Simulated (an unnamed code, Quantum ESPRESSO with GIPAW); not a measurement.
# Al4B8Li6O21: predicting 27Al and 11B parameters site by site

The model is an aluminoborate glass of 39 atoms, Al4B8Li6O21, relaxed by DFT.

```xyz
39
Lattice="7.5923 -0.1238 0.0835 -0.1238 7.5693 0.4084 0.0835 0.4084 7.3644" Properties=species:S:1:pos:R:3 pbc="T T T"
Al    5.2098    1.1145    6.6959
Al    5.5312    7.1333    4.5020
Al    7.5555    2.0326    4.9956
Al    1.0420    4.8154    6.6485
B     6.4087    3.6490    6.9809
B     0.5901    5.9279    4.0355
B     4.2471    7.1294    2.0786
B     2.0308    5.8144    1.8168
B     3.8482    3.4926    3.3405
B     1.6244    2.3845    2.6941
B     4.6179    4.7848    5.5231
B     2.3992    2.2041    6.1568
Li    5.6714    2.0038    2.0703
Li    3.3147    3.0197    0.6923
Li    2.5738    7.0967    6.1878
Li    7.3411    4.0606    2.3761
Li    5.3138    5.3841    8.2630
Li    0.4278    9.3530    8.2056
O     4.3804    6.1486    5.4055
O     4.8706    6.9065    0.8637
O     1.8914    1.9042    1.4932
O     4.5205    3.9324    4.4681
O     3.0496    6.5536    2.4009
O     2.3009    3.5316    6.4784
O     4.4859    3.5314    2.1435
O     6.2195    2.2864    7.5707
O     0.2712    2.4089    3.1882
O     4.9907    0.3202    2.6429
O     6.1514    0.9011    5.1815
O     6.8895    6.1935    3.9994
O     1.9480    5.4877    0.4972
O     1.2645    1.4282    5.8714
O     3.5666    1.4798    6.2682
O     1.2829    5.9064    5.2116
O     1.0713    5.4318    2.7644
O     5.0740    4.2845    6.7394
O     7.2363    3.5881    5.7627
O     2.5726    2.9612    3.5665
O     7.1891    4.5155    7.8750
```

Atoms are numbered through the whole cell, in this order.

```
atom  surroundings                                                  further  mean bond (Å)  bridge angle (°)
 Al1         Al[4]                  next 2 Al, 3 B (an anion bridges three)          1.771               132
 Al2         Al[4]                  next 2 Al, 3 B (an anion bridges three)          1.762               130
 Al3         Al[4]                  next 3 Al, 3 B (an anion bridges three)          1.780               119
 Al4         Al[5]  next 1 Al, 4 B (an anion bridges three) (a shared edge)          1.881               126
  B5          B[4]  next 3 Al, 1 B (an anion bridges three) (a shared edge)          1.485               113
  B6          B[3]                                           next 2 Al, 1 B          1.389               139
  B7          B[3]                                           next 2 Al, 1 B          1.377               126
  B8          B[3]                                           next 1 Al, 2 B          1.384               140
  B9          B[3]                                                 next 2 B          1.381               141
 B10          B[3]                                           next 1 Al, 1 B          1.391               126
 B11          B[3]                                           next 1 Al, 2 B          1.380               131
 B12          B[3]                                                next 3 Al          1.384               139
```

**Question.** What NMR parameters does DFT with PBE give for these sites (GIPAW shieldings, PAW field gradients)?

Shifts follow from reference lines fitted to measured solids with this functional and these files. 27Al: δ = (560.1 − σ) / 0.902, zero at aqueous Al3+, fitted to 7 measured sites in Al2O3, Al2PO4(OH)3, Al2SiO5, AlOOH, AlPO4 and Na2Al2B2O7, with a scatter of 4.0 ppm (standard error over the points kept); 11B: δ = (94.1 − σ) / 0.982, zero at BF3·OEt2, fitted to 4 measured sites in BN, Ca(BH4)2, CaB2Si2O8 and Na2Al2B2O7, with a scatter of 0.19 ppm (standard error over the points kept). Those crystals were relaxed in atoms and cell by the unnamed code on the PAW set used for this model (soft_1). The σ that goes into the lines is σ_iso plus the shape term of a spherical sample, 7.3 ppm here. NaBH4 (an ordered model of a disordered phase, 8 ppm off the line) was left out of the boron fit. Of the shifts, some of 27Al (fitted from 12.6 to 70.3 ppm) lie beyond the fitted range, where the error can exceed the scatter.

σ_iso holds no macroscopic shape term. C_Q is for 27Al and 11B.

```
atom  σ_iso (ppm)  span (ppm)  δ_iso (ppm)  C_Q (MHz)   η_Q
 Al1        490.3        17.7         69.3       6.36  0.62
 Al2        493.7        19.0         65.4       3.39  0.11
 Al3        481.0        22.5         79.6       5.05  0.87
 Al4        520.9        84.7         35.3      -5.64  0.81
  B5         85.6         7.6          1.2      -0.40  0.64
  B6         71.9        42.3         15.2       2.61  0.38
  B7         69.3        11.1         17.8       2.75  0.09
  B8         74.4        35.2         12.7       2.29  0.34
  B9         71.6        41.7         15.5       2.42  0.37
 B10         68.9        61.8         18.2       2.32  0.56
 B11         72.5        10.0         14.6       2.68  0.09
 B12         70.9        13.2         16.2       2.50  0.14
```

Higher coordination shields Al: the mean shift drops by 36 ppm for each further neighbour, judged on single atoms in some classes. Higher coordination shields B: the mean shift drops by 15 ppm for each further neighbour, judged on single atoms in some classes. Planar BO3 has the far larger coupling (P_Q 2.6 against 0.4 MHz), which broadens its line and pulls it towards the narrow BO4 line, the more so the weaker the magnet. A cell this small, quenched at 100 K/ps, samples local units but gives no reliable shares of them. Strain and the lack of motion tend to raise the couplings of tetrahedral and modifier sites above measured ones. In tests on four oxide crystals this set-up gave field gradients 4 to 9 % above those of a second PAW code at oxygen, and 6 % below at Al in corundum. The k mesh (2×2×2, shifted) is coarse and was not converged for this cell.

Wall times in the study that this comes from, which may hold more runs than are used here (PBE, Li6Al4B8O21, 39 atoms, k-mesh 2×2×2), on shared hosts:

| program | run | cutoff | hardware | wall time |
| --- | --- | --- | --- | --- |
| unnamed code | SCF and fields at the nuclei | 420 eV | 4 threads of Arm Neoverse V1 | 17 s |

Each time is that of one step. Some steps read the files of earlier runs, which need not all be listed here.

[Logs are printed without paths, hosts, clocks, repeated set-up lines and the standing remarks that a program may print on its own settings, such as how far it seeks lower states.]

[Hosts, paths, dates, database ids (printed as entryN), source tags and the programs' standing remarks are cut or masked in the printed files.]

[Where a shifted k mesh is named, it is that of the shielding runs; field gradients and relaxations by the unnamed code can have run on the unshifted mesh.]

[This study's Quantum ESPRESSO runs used a patched development version (8.0dev).]
